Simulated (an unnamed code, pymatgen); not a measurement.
# Indexing a powder pattern

A single-phase powder gives the lines below with neutrons of λ = 1.909 Å. Its formula is RbTi2. Its calculated density is 2.88 g/cm³.

The pattern is calculated, not measured: kinematic powder neutron diffraction, constant wavelength, bound coherent scattering lengths of natural elements, Lorentz factor 1/(sin² θ cos θ), nuclear scattering alone (pymatgen; no thermal factor). Listed are lines of intensity 0.5 or more between 5° and 110°.

```csv
2θ (°),d (Å),I
22.938,4.8004,100.0
29.340,3.7690,32.2
44.472,2.5223,30.1
49.830,2.2658,12.0
52.797,2.1468,43.8
56.259,2.0245,10.2
60.862,1.8845,35.0
66.590,1.7388,15.9
70.806,1.6476,28.3
73.240,1.6001,13.6
76.163,1.5475,13.3
80.686,1.4744,6.2
89.284,1.3584,22.1
89.788,1.3524,11.3
91.600,1.3314,21.6
94.423,1.3006,16.4
98.375,1.2611,41.4
98.884,1.2563,5.3
103.607,1.2145,10.5
108.215,1.1782,10.4
```

Q: What are the crystal system, the lattice parameters and the possible space groups?

A cell with tetragonal axes accounts for every line: 1/d² = (h² + k²)/a² + l²/c². Least squares over the listed lines gives 1/a² = 0.021697 and 1/c² = 0.048699 Å⁻².

| 2θ (°) | 1/d² obs | hkl | 1/d² calc |
| --- | --- | --- | --- |
| 22.938 | 0.04340 | 110 | 0.04339 |
| 29.340 | 0.07040 | 101 | 0.07040 |
| 44.472 | 0.15718 | 211 | 0.15718 |
| 49.830 | 0.19479 | 002 | 0.19479 |
| 52.797 | 0.21698 | 310 | 0.21697 |
| 56.259 | 0.24398 | 301 | 0.24397 |
| 60.862 | 0.28158 | 202 | 0.28158 |
| 66.590 | 0.33076 | 321 | 0.33076 |
| 70.806 | 0.36838 | 222 | 0.36837 |
| 73.240 | 0.39055 | 330 | 0.39055 |
| 76.163 | 0.41755 | 411 | 0.41755 |
| 80.686 | 0.45998 | 103 | 0.45998 |
| 89.284 | 0.54195 | 402 | 0.54195 |
| 89.788 | 0.54677 | 213 | 0.54677 |
| 91.600 | 0.56413 | 510 | 0.56413 |
| 94.423 | 0.59113 | 431, 501 | 0.59113 |
| 98.375 | 0.62874 | 422 | 0.62874 |
| 98.884 | 0.63356 | 303 | 0.63356 |
| 103.607 | 0.67792 | 521 | 0.67792 |
| 108.215 | 0.72035 | 323 | 0.72035 |

Cell: a = 6.7889 Å, c = 4.5315 Å; volume 208.9 Å³.

All indices obey h+k+l=2n, so the lattice is body-centred (I). The space group sets no further condition on zones or rows. Absences alone leave I4, I-4, I4/m, I422, I4mm, I-4m2, I-42m and I4/mmm; intensities must choose among them.

Z = ρV/(1.6605 M) = 2.88 × 208.9/(1.6605 × 181.20) = 2.00, so Z = 2.

Structure used (RbTi2, I4/mmm (no. 139)):

```csv
site,atom,x,y,z
2b,Rb,0,0,1/2
4d,Ti,0,1/2,3/4
```

A made-up structure: cell and coordinates come from a r2SCAN relaxation of a made-up starting structure.

Measured cost of the runs behind these results (RbTi2), all on 4 threads of AMD EPYC 9R45 (Zen 5), shared host:

| program | run | level | atoms | k-mesh | cutoff | wall time |
| --- | --- | --- | --- | --- | --- | --- |
| pymatgen | neutron powder pattern | – | – | – | – | 0.94 s |
| unnamed code | cell relaxation | r2SCAN | 3 | 7×7×7 | 500 eV | 23 s |

[Logs are printed without paths, hosts, clocks, repeated set-up lines and the standing remarks that a program may print on its own settings, such as how far it seeks lower states.]

[A formula made up here can match a known compound.]
